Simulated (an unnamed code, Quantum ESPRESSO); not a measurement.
# Screening and band shifts of F-GaN-H chair, 1 layer, part 2 of 6

Wanted: polarisability and gap of F-GaN-H chair, 1 layer against a perpendicular field.

Quantum ESPRESSO 7.5; plane-wave DFT, RPBE, GBRV ultrasoft pseudopotentials made under PBE; geometry and cross-check by the unnamed code with PAW datasets.

So far: The starting structure; Relaxation with the unnamed code.

**3. SCF with pw.x: no field**

The zero-field run is the reference. tefield and dipfield are on already, so that all runs share k-points and boundary.

Level of this step: plane-wave DFT, RPBE, GBRV ultrasoft pseudopotentials made under PBE (Quantum ESPRESSO 7.5). input_dft overrides the functional of the files.

File f0.in:

```
&control
  prefix = 'f0'
  outdir = './out'
  pseudo_dir = './pseudo'
  calculation = 'scf'
  tprnfor = .true.
  tefield = .true.
  dipfield = .true.
/
&system
  ibrav = 0
  nat = 4
  ntyp = 4
  ecutwfc = 40
  ecutrho = 200
  input_dft = 'rpbe'
  occupations = 'smearing'
  smearing = 'fd'
  degauss = 0.004
  edir = 3
  emaxpos = 0.97
  eopreg = 0.04
  eamp = 0.0
/
&electrons
  conv_thr = 1e-09
  mixing_beta = 0.4
  electron_maxstep = 120
  mixing_mode = 'plain'
/
ATOMIC_SPECIES
  H   1.0080  h_pbe_v1.4.uspp.F.UPF
  N   14.0070  n_pbe_v1.2.uspp.F.UPF
  Ga  69.7230  ga_pbe_v1.4.uspp.F.UPF
  F   18.9984  f_pbe_v1.4.uspp.F.UPF
CELL_PARAMETERS angstrom
  3.26401005795799 0.00000000000000 -0.00000000000000
  -1.63200502897899 2.82671562839953 0.00000000000000
  -0.00000000000000 -0.00000000000000 20.45333333330000
ATOMIC_POSITIONS crystal
  H   0.666666666667 0.333333333333 0.415488864226
  N   0.666666666667 0.333333333333 0.465659091300
  Ga  0.333333333333 0.666666666667 0.498210364057
  F   0.333333333333 0.666666666667 0.582995005018
K_POINTS automatic
  12 12 1 0 0 0
```

Run with:

```console
$ OMP_NUM_THREADS=1 mpirun -n 4 pw.x -nk 4 -in f0.in > f0.out
```

Output:

```text
Program PWSCF v.7.5 starts
[citation notice left out]

     Parallel version (MPI & OpenMP), running on       4 processor cores
     Number of MPI processes:                 4
     Threads/MPI process:                     1

     MPI processes distributed on     1 nodes
[...]
Current dimensions of program PWSCF are:
     Max number of different atomic species (ntypx) = 10
     Max number of k-points (npk) =  40000
     Max angular momentum in pseudopotentials (lmaxx) =  4
     Presently no symmetry can be used with electric field

     IMPORTANT: XC functional enforced from input :
     Exchange-correlation= RPBE
                           (   1   4  44   4   0   0   0)
     Any further DFT definition will be discarded
     Please, verify this is what you really want

     K-points division:     npool     =       4
     Subspace diagonalization in iterative solution of the eigenvalue problem:
     a serial algorithm will be used

     G-vector sticks info
     --------------------
     sticks:   dense  smooth     PW     G-vecs:    dense   smooth      PW
     Sum         517     421    139                60677    43619    8449

     Using Slab Decomposition

     bravais-lattice index     =            0
     lattice parameter (alat)  =       6.1681  a.u.
     unit-cell volume          =    1273.4864 (a.u.)^3
     number of atoms/cell      =            4
     number of atomic types    =            4
     number of electrons       =        32.00
     number of Kohn-Sham states=           20
     kinetic-energy cutoff     =      40.0000  Ry
     charge density cutoff     =     200.0000  Ry
     scf convergence threshold =      1.0E-09
     mixing beta               =       0.4000
     number of iterations used =            8  plain     mixing
     Exchange-correlation= RPBE
                           (   1   4  44   4   0   0   0)

     celldm(1)=   6.168085  celldm(2)=   0.000000  celldm(3)=   0.000000
     celldm(4)=   0.000000  celldm(5)=   0.000000  celldm(6)=   0.000000

     crystal axes: (cart. coord. in units of alat)
               a(1) = (   1.000000   0.000000  -0.000000 )
               a(2) = (  -0.500000   0.866025   0.000000 )
               a(3) = (  -0.000000  -0.000000   6.266321 )

     reciprocal axes: (cart. coord. in units 2 pi/alat)
               b(1) = (  1.000000  0.577350  0.000000 )
               b(2) = (  0.000000  1.154701  0.000000 )
               b(3) = (  0.000000  0.000000  0.159583 )

     PseudoPot. # 1 for H  read from file:
     ./pseudo/h_pbe_v1.4.uspp.F.UPF
     Pseudo is Ultrasoft, Zval =  1.0
     Generated by new atomic code, or converted to UPF format
     Using radial grid of  615 points,  2 beta functions with:
                l(1) =   0
                l(2) =   0
     Q(r) pseudized with  8 coefficients,  rinner =    0.700

     PseudoPot. # 2 for N  read from file:
     ./pseudo/n_pbe_v1.2.uspp.F.UPF
     Pseudo is Ultrasoft + core correction, Zval =  5.0
     Generated by new atomic code, or converted to UPF format
     Using radial grid of  729 points,  4 beta functions with:
                l(1) =   0
                l(2) =   0
                l(3) =   1
                l(4) =   1
     Q(r) pseudized with  8 coefficients,  rinner =    0.900   0.900   0.900

     PseudoPot. # 3 for Ga read from file:
     ./pseudo/ga_pbe_v1.4.uspp.F.UPF
     Pseudo is Ultrasoft + core correction, Zval = 19.0
     Generated by new atomic code, or converted to UPF format
     Using radial grid of  871 points,  6 beta functions with:
                l(1) =   0
                l(2) =   0
                l(3) =   1
                l(4) =   1
                l(5) =   2
                l(6) =   2
     Q(r) pseudized with  8 coefficients,  rinner =    1.250   1.250   1.250
                                                       1.250   1.250

     PseudoPot. # 4 for F  read from file:
     ./pseudo/f_pbe_v1.4.uspp.F.UPF
     Pseudo is Ultrasoft, Zval =  7.0
     Generated by new atomic code, or converted to UPF format
     Using radial grid of  799 points,  4 beta functions with:
                l(1) =   0
                l(2) =   0
                l(3) =   1
                l(4) =   1
     Q(r) pseudized with  8 coefficients,  rinner =    0.950   0.950   0.950

     atomic species   valence    mass     pseudopotential
     H                 1.00     1.00800     H ( 1.00)
     N                 5.00    14.00700     N ( 1.00)
     Ga               19.00    69.72300     Ga( 1.00)
     F                 7.00    18.99840     F ( 1.00)

     No symmetry found

   Cartesian axes

     site n.     atom                  positions (alat units)
         1        H      tau(   1) = (   0.5000000   0.2886751   2.6035864  )
         2        N      tau(   2) = (   0.5000000   0.2886751   2.9179691  )
         3        Ga     tau(   3) = (  -0.0000000   0.5773503   3.1219458  )
         4        F      tau(   4) = (  -0.0000000   0.5773503   3.6532336  )

     number of k points=    74  Fermi-Dirac smearing, width (Ry)=  0.0040
                       cart. coord. in units 2pi/alat
        k(    1) = (   0.0000000   0.0000000   0.0000000), wk =   0.0138889
        k(    2) = (   0.0000000   0.0962250   0.0000000), wk =   0.0277778
        k(    3) = (   0.0000000   0.1924501   0.0000000), wk =   0.0277778
        k(    4) = (   0.0000000   0.2886751   0.0000000), wk =   0.0277778
        k(    5) = (   0.0000000   0.3849002   0.0000000), wk =   0.0277778
        k(    6) = (   0.0000000   0.4811252   0.0000000), wk =   0.0277778
        k(    7) = (   0.0000000  -0.5773503   0.0000000), wk =   0.0138889
        k(    8) = (   0.0833333   0.0481125   0.0000000), wk =   0.0277778
        k(    9) = (   0.0833333   0.1443376   0.0000000), wk =   0.0277778
        k(   10) = (   0.0833333   0.2405626   0.0000000), wk =   0.0277778
[...]
k(   74) = (  -0.5000000  -0.8660254   0.0000000), wk =   0.0138889

     Dense  grid:    60677 G-vectors     FFT dimensions: (  27,  27, 180)

     Smooth grid:    43619 G-vectors     FFT dimensions: (  25,  25, 160)

     Initial potential from superposition of free atoms

     starting charge      31.0000, renormalised to      32.0000

     negative rho (up, down):  2.004E-03 0.000E+00

     Adding external electric field

     Computed dipole along edir(3) :
        Dipole               -0.4340 Ry au,         -1.1030 Debye
[...]
total energy              =    -484.77157855 Ry
     estimated scf accuracy    <       2.69549322 Ry

     iteration #  2     ecut=    40.00 Ry     beta= 0.40
[...]
negative rho (up, down):  8.932E-04 0.000E+00

[...]
Dipole               -0.6470 Ry au,         -1.6445 Debye
[...]
total energy              =    -485.56659712 Ry
     estimated scf accuracy    <       0.14701408 Ry

     iteration #  3     ecut=    40.00 Ry     beta= 0.40
[...]
negative rho (up, down):  7.253E-04 0.000E+00

[...]
Dipole               -0.6793 Ry au,         -1.7266 Debye
[...]
total energy              =    -485.57537407 Ry
     estimated scf accuracy    <       0.01916140 Ry

     iteration #  4     ecut=    40.00 Ry     beta= 0.40
[...]
negative rho (up, down):  6.352E-04 0.000E+00

[...]
Dipole               -0.7192 Ry au,         -1.8281 Debye
[...]
total energy              =    -485.57678012 Ry
     estimated scf accuracy    <       0.00306063 Ry

     iteration #  5     ecut=    40.00 Ry     beta= 0.40
[...]
negative rho (up, down):  5.771E-04 0.000E+00

[...]
Dipole               -0.7084 Ry au,         -1.8007 Debye
[...]
total energy              =    -485.57697853 Ry
     estimated scf accuracy    <       0.00055663 Ry

     iteration #  6     ecut=    40.00 Ry     beta= 0.40
[...]
negative rho (up, down):  5.454E-04 0.000E+00

[...]
Dipole               -0.7093 Ry au,         -1.8027 Debye
[...]
total energy              =    -485.57706403 Ry
     estimated scf accuracy    <       0.00005334 Ry

     iteration #  7     ecut=    40.00 Ry     beta= 0.40
[...]
negative rho (up, down):  5.278E-04 0.000E+00

[...]
Dipole               -0.7080 Ry au,         -1.7995 Debye
[...]
total energy              =    -485.57707823 Ry
     estimated scf accuracy    <       0.00000480 Ry

     iteration #  8     ecut=    40.00 Ry     beta= 0.40
[...]
negative rho (up, down):  5.181E-04 0.000E+00

[...]
Dipole               -0.7078 Ry au,         -1.7992 Debye
[...]
total energy              =    -485.57707859 Ry
     estimated scf accuracy    <       0.00000172 Ry

     iteration #  9     ecut=    40.00 Ry     beta= 0.40
[...]
negative rho (up, down):  5.124E-04 0.000E+00

[...]
Dipole               -0.7080 Ry au,         -1.7996 Debye
[...]
total energy              =    -485.57707909 Ry
     estimated scf accuracy    <       0.00000017 Ry

     iteration # 10     ecut=    40.00 Ry     beta= 0.40
[...]
negative rho (up, down):  5.092E-04 0.000E+00

[...]
Dipole               -0.7079 Ry au,         -1.7994 Debye
[...]
total energy              =    -485.57707915 Ry
     estimated scf accuracy    <          8.4E-09 Ry

     iteration # 11     ecut=    40.00 Ry     beta= 0.40
[...]
negative rho (up, down):  5.073E-04 0.000E+00

[...]
Dipole               -0.7079 Ry au,         -1.7994 Debye
[...]
total energy              =    -485.57707914 Ry
     estimated scf accuracy    <          2.9E-09 Ry

     iteration # 12     ecut=    40.00 Ry     beta= 0.40
[...]
negative rho (up, down):  5.046E-04 0.000E+00

[...]
Dipole               -0.7080 Ry au,         -1.7994 Debye
[...]
End of self-consistent calculation

          k = 0.0000 0.0000 0.0000 (  5441 PWs)   bands (ev):

   -96.6951 -96.6951 -96.6414 -24.6911 -20.0455 -17.2785 -17.2785 -17.0409
   -17.0409 -16.9666 -10.7829  -6.3100  -5.2337  -5.2337  -4.5433  -4.5433
    -2.2805  -0.8993  -0.0774   1.5228

          k = 0.0000 0.0962 0.0000 (  5449 PWs)   bands (ev):

   -96.6951 -96.6950 -96.6416 -24.6834 -20.0095 -17.2679 -17.2640 -17.0534
   -17.0415 -16.9423 -10.7472  -6.3637  -5.5540  -5.3201  -4.6840  -4.5551
    -2.0332  -0.6955   0.1167   1.6491

          k = 0.0000 0.1925 0.0000 (  5417 PWs)   bands (ev):

   -96.6950 -96.6950 -96.6415 -24.6623 -19.9124 -17.2396 -17.2209 -17.0694
   -17.0424 -16.8883 -10.6462  -6.7933  -6.0362  -5.5472  -4.9058  -4.5871
    -1.5333  -0.1972   0.6484   2.0035

          k = 0.0000 0.2887 0.0000 (  5427 PWs)   bands (ev):

   -96.6953 -96.6951 -96.6415 -24.6335 -19.7838 -17.2028 -17.1725 -17.0539
   -17.0409 -16.8142 -10.4982  -7.7244  -6.1617  -5.8395  -5.1334  -4.6305
    -0.8997   0.4805   1.2914   2.5165

          k = 0.0000 0.3849 0.0000 (  5437 PWs)   bands (ev):

   -96.6955 -96.6951 -96.6415 -24.6046 -19.6619 -17.1706 -17.1643 -17.0340
   -16.9836 -16.7138 -10.3330  -8.6370  -6.2170  -6.1144  -5.3324  -4.6734
    -0.1312   1.2731   1.8059   2.9673

          k = 0.0000 0.4811 0.0000 (  5458 PWs)   bands (ev):

   -96.6957 -96.6952 -96.6416 -24.5834 -19.5783 -17.1712 -17.1520 -17.0235
   -16.9234 -16.6018 -10.1850  -9.3071  -6.3064  -6.2567  -5.4668  -4.7045
     0.6587   1.7284   2.5773   2.9861

[...]
the Fermi energy is    -3.3736 ev

!    total energy              =    -485.57707914 Ry
     estimated scf accuracy    <          1.2E-10 Ry
     smearing contrib. (-TS)   =      -0.00000000 Ry
     internal energy E=F+TS    =    -485.57707914 Ry

     The total energy is F=E-TS. E is the sum of the following terms:
     one-electron contribution =   -2171.59385798 Ry
     hartree contribution      =    1088.55660033 Ry
     xc contribution           =     -64.31093270 Ry
     ewald contribution        =     661.76616555 Ry
     electric field correction =       0.00494567 Ry

     convergence has been achieved in  12 iterations

     negative rho (up, down):  5.046E-04 0.000E+00

     Forces acting on atoms (cartesian axes, Ry/au):

     atom    1 type  1   force =     0.00000007    0.00000009   -0.00746918
     atom    2 type  2   force =     0.00000006    0.00000010   -0.00083435
     atom    3 type  3   force =    -0.00000018   -0.00000027   -0.00562592
     atom    4 type  4   force =     0.00000006    0.00000008    0.01392944

     Total force =     0.016798     Total SCF correction =     0.000068

[...]
=------------------------------------------------------------------------------=
   JOB DONE.
=------------------------------------------------------------------------------=
[...]
[key lines of the parts left out:]
Dipole field         -0.0070 Ry au,
```

Hardware: 4 MPI ranks of Arm Neoverse N1, shared host.

Numbers from this step:

| Item | Value |
| --- | --- |
| free energy | -6606.6127 eV |
| Fermi energy | -3.374 eV |
| dipole along the normal | -0.3746 e·Å |
| valence top, on the run's zero | -4.543 eV |
| conduction bottom, on the run's zero | -2.280 eV |
| gap by band count | 2.263 eV |

The run needed 12 iterations to bring the estimated error under 1e-09 Ry; the largest force on any atom, held or free, is 0.36 eV/Å.

**4. Potential by pp.x**

plot_num = 11 writes the bare and Hartree potential. It leaves out exchange and correlation, which fade slowly, so it flattens close to the surface.

File f0.pot.in:

```
&inputpp
  prefix = 'f0'
  outdir = './out'
  filplot = 'f0.pot.dat'
  plot_num = 11
/
```

Run with:

```console
$ OMP_NUM_THREADS=1 mpirun -n 4 pp.x -in f0.pot.in > f0.pot.out
```

Read from the output:

- slope of the potential above: 1.46e-5 eV/Å
- upper vacuum line continued to the top atoms, over the valence top: 10.98 eV
- slope of the potential below: -1.21e-5 eV/Å
- lower vacuum line continued to the bottom atoms, over the valence top: 3.631 eV
- vacuum level at the upper face over the valence top of the mesh: 10.98 eV
- vacuum level at the lower face over the valence top of the mesh: 3.631 eV

The vacuum is flat to 0.1 meV/Å, so its level is well defined. Inside the slab the curve depends on the local part of the pseudopotentials; only the vacuum level has a meaning of its own.

(Part 2 of 6 ends here.)

[Logs are printed without paths, hosts, clocks, repeated set-up lines and the standing remarks that a program may print on its own settings, such as how far it seeks lower states.]

[Hosts, paths, dates, database ids (printed as entryN), source tags and the programs' standing remarks are cut or masked in the printed files.]

[Maps of the electrostatic potential energy from the unnamed code leave out the sawtooth potential of an applied field or a dipole correction, so their vacuum need not be flat; planar profiles and work functions include it.]
